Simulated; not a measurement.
# Calculated records

### Localised basis functions on generalised stacking fault on (110) of a KCl-RbCl solid solution (80 atoms)

The cell holds 80 atoms: 13 Rb, 40 Cl and 27 K. Cell: a = 7.339 Å, b = 10.379 Å, c = 26.077 Å, α = 90.0°, β = 87.3°, γ = 90.0°. It derives from KCl and RbCl. CsCl-type KCl (a = 3.6697 A), cell with z along [110], 2 x 2 x 5 periods; the third cell vector is tilted by 0.333 of [001] and lengthened by 0.1 A, so the cell holds one fault; displaced by a Gaussian of 0.01 A; 13 of 40 K sites given to Rb at random (lattice constant by Vegard's rule between KCl and RbCl). The structure's axis is c.

| Item | Value |
| --- | --- |
| method | Kohn-Sham DFT, PBE, PAW (set soft_2), plane waves (and 2 further levels or steps) |
| program | unnamed code |
| settings of one run | cutoff 420 eV, 2×1×1 k-mesh, Gaussian occupations, smearing width 0.05 eV |
| cost | 5 runs, 7.4 min in all on 4 threads of Arm Neoverse V2, shared host (the runs of this entry) |
| notes | The geometry was built by rule, was displaced at random and isn’t relaxed at this level: its force components are 0.20 eV/Å r.m.s. The host structure and its lattice constant were typed by rule, without a check against the phase diagram. |
| free energy per atom | -1591.5078 eV/atom |
| density | 3 g/cm³ |
| pressure | 5.313 GPa |
| r.m.s. force component | 0.2044 eV/Å |
| spacing of highest filled and lowest empty level | 5.538 eV |
| wall time of the 5 DFT runs | 7.4 min |

Against plane waves at 420 eV, the forces differ by 0.21 meV/Å (0.10 %) with support functions medium. At 80 atoms the fastest of the runs at a preset level, support functions low, takes roughly 1.5 times the time of plane waves (whose run also made extra analyses, so the like-for-like ratio is larger), in 15 SCF cycles against 7.

## Convergence of a linear-scaling basis for generalised stacking fault on (110) of a KCl-RbCl solid solution (80 atoms)

The cell holds 80 atoms: 13 Rb, 40 Cl and 27 K. Cell: a = 7.339 Å, b = 10.379 Å, c = 26.194 Å, α = 90.0°, β = 84.0°, γ = 90.0°. It derives from KCl and RbCl. CsCl-type KCl (a = 3.6697 A), cell with z along [110], 2 x 2 x 5 periods; the third cell vector is tilted by 0.750 of [001] and lengthened by 0.1 A, so the cell holds one fault; displaced by a Gaussian of 0.01 A; 13 of 40 K sites given to Rb at random (lattice constant by Vegard's rule between KCl and RbCl). The structure's axis is c.

| Item | Value |
| --- | --- |
| method | Kohn-Sham DFT, PBE, PAW (set soft_2), plane waves (and 2 further levels or steps) |
| program | unnamed code |
| settings of one run | cutoff 420 eV, 2×1×1 k-mesh, Fermi-Dirac occupations, smearing width 0.025 eV |
| cost | 5 runs, 7.4 min in all on 4 threads of Arm Neoverse V2, shared host (the runs of this entry) |
| notes | The geometry was built by rule, was displaced at random and isn’t relaxed at this level: its force components are 0.15 eV/Å r.m.s. The host structure and its lattice constant were typed by rule, without a check against the phase diagram. |
| free energy per atom | -1591.5137 eV/atom |
| density | 3 g/cm³ |
| pressure | 5.138 GPa |
| r.m.s. force component | 0.1459 eV/Å |
| spacing of highest filled and lowest empty level | 5.566 eV |
| wall time of the 5 DFT runs | 7.4 min |

Against plane waves at 420 eV, the forces differ by 0.23 meV/Å (0.16 %) with support functions medium. At 80 atoms the fastest of the runs at a preset level, support functions low, takes roughly 1.4 times the time of plane waves (whose run also made extra analyses, so the like-for-like ratio is larger), in 15 SCF cycles against 6.

[Hosts, paths, dates, database ids (printed as entryN), source tags and the programs' standing remarks are cut or masked in the printed files.]
